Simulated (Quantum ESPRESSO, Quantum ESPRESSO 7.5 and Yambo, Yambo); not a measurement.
# Excitons of MoS2 (2H monolayer) on ever denser meshes

How far does the k mesh set the exciton binding of MoS2 (2H monolayer)?

Main program and level: Quantum ESPRESSO 7.5 and Yambo 5.3.0; PBE and many-body steps on it, plane waves.

## 1. The starting structure

The cell holds 3 atoms: 1 Mo and 2 S. Its edges and angles: a = 3.185 Å, b = 3.185 Å, c = 16.000 Å, α = 90.0°, β = 90.0°, γ = 120.0°. Vacuum lies along c.

The structure was relaxed with PBE. The runs that relaxed it are not among those shown.

## 2. Empty states on the mesh, 6×6×1 mesh, 79 bands

This step: Quantum ESPRESSO 7.5; DFT, PBE, plane waves, norm-conserving pseudopotentials.

The sums over transitions need many empty states on a uniform mesh; this step solves for them.

The input, pw.in:

```
&control
  calculation = 'nscf'
  prefix = 'x'
  outdir = 'o'
  pseudo_dir = 'pseudo'
/
&system
  ibrav = 0
  nat = 3
  ntyp = 2
  ecutwfc = 72.0
  nbnd = 79
  force_symmorphic = .true.
/
&electrons
  conv_thr = 1e-9
  electron_maxstep = 80
  diago_full_acc = .true.
  diago_thr_init = 5e-6
/
ATOMIC_SPECIES
  Mo 95.95 Mo.upf
  S 32.06 S.upf
CELL_PARAMETERS angstrom
  3.1851871491 0.0000000002 0.0000000000
  -1.5925935747 2.7584529868 0.0000000000
  0.0000000000 0.0000000000 16.0000000000
ATOMIC_POSITIONS crystal
  Mo 0.3333333333 0.6666666667 0.5000000000
  S 0.6666666667 0.3333333333 0.5976878827
  S 0.6666666667 0.3333333333 0.4023121173
K_POINTS automatic
  6 6 1 0 0 0
```

Started as:

```sh
$ OMP_NUM_THREADS=1 mpirun -n 8 pw.x -nk 4 -in pw.in > pw.out
```

The program printed:

```text
Program PWSCF v.7.5 starts

     This program is part of the open-source Quantum ESPRESSO suite
     for quantum simulation of materials; please cite
         "P. Giannozzi et al., J. Phys.:Condens. Matter 21 395502 (2009);
         "P. Giannozzi et al., J. Phys.:Condens. Matter 29 465901 (2017);
         "P. Giannozzi et al., J. Chem. Phys. 152 154105 (2020);
     in publications or presentations arising from this work. More details at

     Atomic positions and unit cell read from directory:
     o/x.save/

     Message from routine setup:
[...]
26.1224  26.7360  26.7833  27.2192  27.3668  28.0212  28.6856  28.8617
    28.9901  29.3730  30.0102  30.6119  30.8733  30.8796  32.0416  32.0980
    32.1940  33.4459  33.6151  34.0432  34.1955  34.2871  34.7036

          k = 0.0000-0.5774 0.0000 (  9802 PWs)   bands (ev):

     [... further k-points ...]

     highest occupied, lowest unoccupied level (ev):     0.2653    1.9226

     XML data file, pseudopotentials, collected wavefunctions

=------------------------------------------------------------------------------=
   JOB DONE.
=------------------------------------------------------------------------------=
```

The job ended after 11 s (8 MPI ranks of AMD EPYC 7R43, shared host; peak memory 0.76 GiB).

This step gave:

```yaml
gap: 1.657 eV
k_of_the_valence_top: 0, 0, 0
k_of_the_conduction_bottom: 0.3333, 0.3333, 0
least_direct_gap: 1.676 eV
k_points_computed: 7
lowest_point_of_the_top_converged_band_above_the_valence_top: 32.21 eV
```

On this mesh the gap is 1.657 eV.

The density comes from a self-consistent run that is not shown.

## 3. Conversion and set-up

This step: Yambo 5.3.0; conversion and set-up on PBE, plane waves, norm-conserving pseudopotentials.

The states are converted to the many-body program's format and the q mesh is built.

Started as:

```sh
$ (cd o/x.save; p2y > p2y.log; mv SAVE ../..); yambo > setup.log
```

The program printed:

```text
 Yambo, version 5.3.0

 [02] CORE Variables Setup
 =========================

  [02.01] Unit cells
  ==================

  Cell kind             :  HCP
  Atoms in the cell     :  Mo  S
  number of Mo atoms    :  1
  number of S  atoms    :  2

  List of atomic masses
  Mass of Mo    :  95.95000
  Mass of S     :  32.06000

  List of atomic coordinates    : [cc]
  Mo1       : -0.48993E-09   3.4751       15.118      order 1
  S1       :   3.00957   1.73757  18.07146  order 2
  S2       :   3.00957   1.73757  12.16416  order 3

[...]
BZ  Q-points                                      :   36

 K/Q-points units:
 rlu = crystal or reduced units; cc = cartesian coordinates; iku = interal k-units

 Q [1]          [rlu]:  0.000000  0.000000  0.000000
 Q [2]          [rlu]: -0.13403E-16  0.16667       0.0000
 Q [3]          [rlu]: -0.26805E-16  0.33333       0.0000
 Q [4]          [rlu]:  0.40208E-16 -0.50000       0.0000
 Q [5]          [rlu]:  0.166667  0.166667  0.000000
 Q [6]          [rlu]:  0.166667  0.333333  0.000000
 Q [7]          [rlu]:  0.333333  0.333333  0.000000

  [03.01] X indexes
  =================

   [03.01.01] Sigma indexes
   ========================

 [06] Game Over & Game summary
```

## 4. Screening and self-energy, 6×6×1 mesh, 79 bands, screening to 108.8 eV

G0W0 replaces the xc potential by the self-energy, built once from these orbitals. Only a window of levels is corrected, while the sums run over the empty bands that the input names.

This step: G0W0 on PBE, plane waves, norm-conserving pseudopotentials.

The input, gw1.in:

```
HF_and_locXC
gw0
dyson
ppa
em1d
rim_cut
rim_w
RandQpts= 3000000
RandGvec= 100 RL
CUTGeo= "slab z"
RandGvecW= 9 RL
EXXRLvcs= 72 Ry
VXCRLvcs= 288 Ry
Chimod= "HARTREE"
% BndsRnXp
 1 | 79 |
%
NGsBlkXp= 8 Ry
% LongDrXp
 1 | 1 | 0 |
%
% GbndRnge
 1 | 79 |
%
DysSolver= "n"
ExtendOut
PPAPntXp= 27.21138 eV
% QPkrange
 1 | 1 | 12 | 15 |
 7 | 7 | 12 | 15 |
%
```

Started as:

```sh
$ OMP_NUM_THREADS=2 mpirun -n 4 yambo -F gw1.in -J gw1 -C gw1 > gw1.log
```

The program printed:

```text
 Yambo, version 5.3.0

 [02] CORE Variables Setup
 =========================

  [... cell, symmetries and grids as in the set-up ...]

  [02.05] Energies & Occupations
  ==============================

  [X] === General ===
  [X] Electronic Temperature                        :  0.000000  0.000000 [eV K]
  [X] Bosonic    Temperature                        :  0.000000  0.000000 [eV K]
  [X] Finite Temperature mode                       : no
  [X] El. density                                   :  0.18495E+24 [cm-3]
[...]
QP @ state[ 1 ] b range                          :  12  15
  QP @ state[ 2 ] K range                          :   7   7
  QP @ state[ 2 ] b range                          :  12  15
  GF energies kind                                 : Perdew, Burke & Ernzerhof(X)+Perdew, Burke & Ernzerhof(C)
  GF WF`s kind                                     : Perdew, Burke & Ernzerhof(X)+Perdew, Burke & Ernzerhof(C)
  Xs energies kind                                 : Perdew, Burke & Ernzerhof(X)+Perdew, Burke & Ernzerhof(C)
  Xs WF`s kind                                     : Perdew, Burke & Ernzerhof(X)+Perdew, Burke & Ernzerhof(C)

 [14] Game Over & Game summary
```

This step gave:

| Property | Result |
| --- | --- |
| G0W0 gap on the points computed | 2.603 eV |
| starting gap on the mesh | 1.657 eV |
| k of the valence top | 0.3333, 0.3333, 0 |
| k of the conduction bottom | 0.3333, 0.3333, 0 |
| least direct G0W0 gap on the computed points | 2.603 eV |

The gap on the mesh goes from 1.66 eV to 2.60 eV, a correction of +0.95 eV.

The gap opens by 0.946 eV; the next steps shift the empty bands rigidly by 0.927 eV, the correction at the start's least direct gap. The exciton steps add spin-orbit coupling, which this shift does not hold.

## 5. Empty states on the mesh, 6×6×1 mesh, 58 bands

This step: Quantum ESPRESSO 7.5; DFT, PBE with spin-orbit coupling, plane waves, norm-conserving pseudopotentials.

pw.in, as its differences from that of step 2:

```diff
@@ -11,4 +11,6 @@
   ecutwfc = 72.0
-  nbnd = 79
+  nbnd = 58
   force_symmorphic = .true.
+  noncolin = .true.
+  lspinorb = .true.
 /
```

Started as:

```sh
$ OMP_NUM_THREADS=1 mpirun -n 8 pw.x -nk 4 -in pw.in > pw.out
```

The program printed:

```text
[banner, memory and clock lines left out]
Program PWSCF v.7.5 starts

     Atomic positions and unit cell read from directory:
     o/x.save/

     Message from routine setup:
     using ibrav=0 with symmetry is DISCOURAGED, use correct ibrav instead

     bravais-lattice index     =            0
     lattice parameter (alat)  =       6.0191  a.u.
     unit-cell volume          =     948.6743 (a.u.)^3
     number of atoms/cell      =            3
     number of atomic types    =            2
     number of electrons       =        26.00
[...]
13.1120  13.1123

          k =-0.0000 0.1925 0.0000 (  9742 PWs)   bands (ev):

[...]
13.2744  13.2745

          k =-0.0000 0.3849 0.0000 (  9806 PWs)   bands (ev):

[...]
8.8068   8.8068   8.8528   8.8528  10.1083  10.1083  10.7148  10.7148
    11.9070  11.9070  12.0830  12.0830  12.5403  12.5403  13.0046  13.0046
    14.5294  14.5303

          k = 0.0000-0.5774 0.0000 (  9802 PWs)   bands (ev):

     [... further k-points ...]

     highest occupied, lowest unoccupied level (ev):     0.3243    1.9221

     XML data file, pseudopotentials, collected wavefunctions
```

It took 10 s on 8 MPI ranks; peak memory 1 GiB.

Numbers from this step:

* gap: 1.598 eV
* k of the valence top: 0.3333, 0.3333, 0
* k of the conduction bottom: 0.3333, 0.3333, 0
* least direct gap: 1.598 eV
* k points computed: 7
* lowest point of the top converged band, above the valence top: 12.33 eV

On this mesh the gap is 1.598 eV.

The density comes from a self-consistent run that is not shown, made with spin-orbit coupling and fully relativistic files.

## 6. Conversion and set-up

This step: Yambo 5.3.0; conversion and set-up on PBE with spin-orbit coupling, plane waves, norm-conserving pseudopotentials.

Started as:

```sh
$ (cd o/x.save; p2y > p2y.log; mv SAVE ../..); yambo > setup.log
```

The program printed:

```text
 Yambo, version 5.3.0

 [02] CORE Variables Setup
 =========================

  [02.01] Unit cells
  ==================

  Cell kind             :  HCP
  Atoms in the cell     :  Mo  S
  number of Mo atoms    :  1
  number of S  atoms    :  2

  List of atomic masses
  Mass of Mo    :  95.95000
  Mass of S     :  32.06000

  List of atomic coordinates    : [cc]
  Mo1       : -0.48993E-09   3.4751       15.118      order 1
  S1       :   3.00957   1.73757  18.07146  order 2
  S2       :   3.00957   1.73757  12.16416  order 3

[...]
BZ  Q-points                                      :   36

 K/Q-points units:
 rlu = crystal or reduced units; cc = cartesian coordinates; iku = interal k-units

 Q [1]          [rlu]:  0.000000  0.000000  0.000000
 Q [2]          [rlu]: -0.13403E-16  0.16667       0.0000
 Q [3]          [rlu]: -0.26805E-16  0.33333       0.0000
 Q [4]          [rlu]:  0.40208E-16 -0.50000       0.0000
 Q [5]          [rlu]:  0.166667  0.166667  0.000000
 Q [6]          [rlu]:  0.166667  0.333333  0.000000
 Q [7]          [rlu]:  0.333333  0.333333  0.000000

  [03.01] X indexes
  =================

   [03.01.01] Sigma indexes
   ========================

 [06] Game Over & Game summary
```

(Part 1 of 4 ends here.)

[Paths, hosts, dates, memory and timing lines, banners, echoed tables and standing remarks are left out of the program output.]

[Logs are printed without paths, hosts, clocks, repeated set-up lines and the standing remarks that a program may print on its own settings, such as how far it seeks lower states.]

[Runs of the session that timed out or met a known fault of the program may be left out.]

[Hosts, paths, dates, database ids (printed as entryN), source tags and the programs' standing remarks are cut or masked in the printed files.]
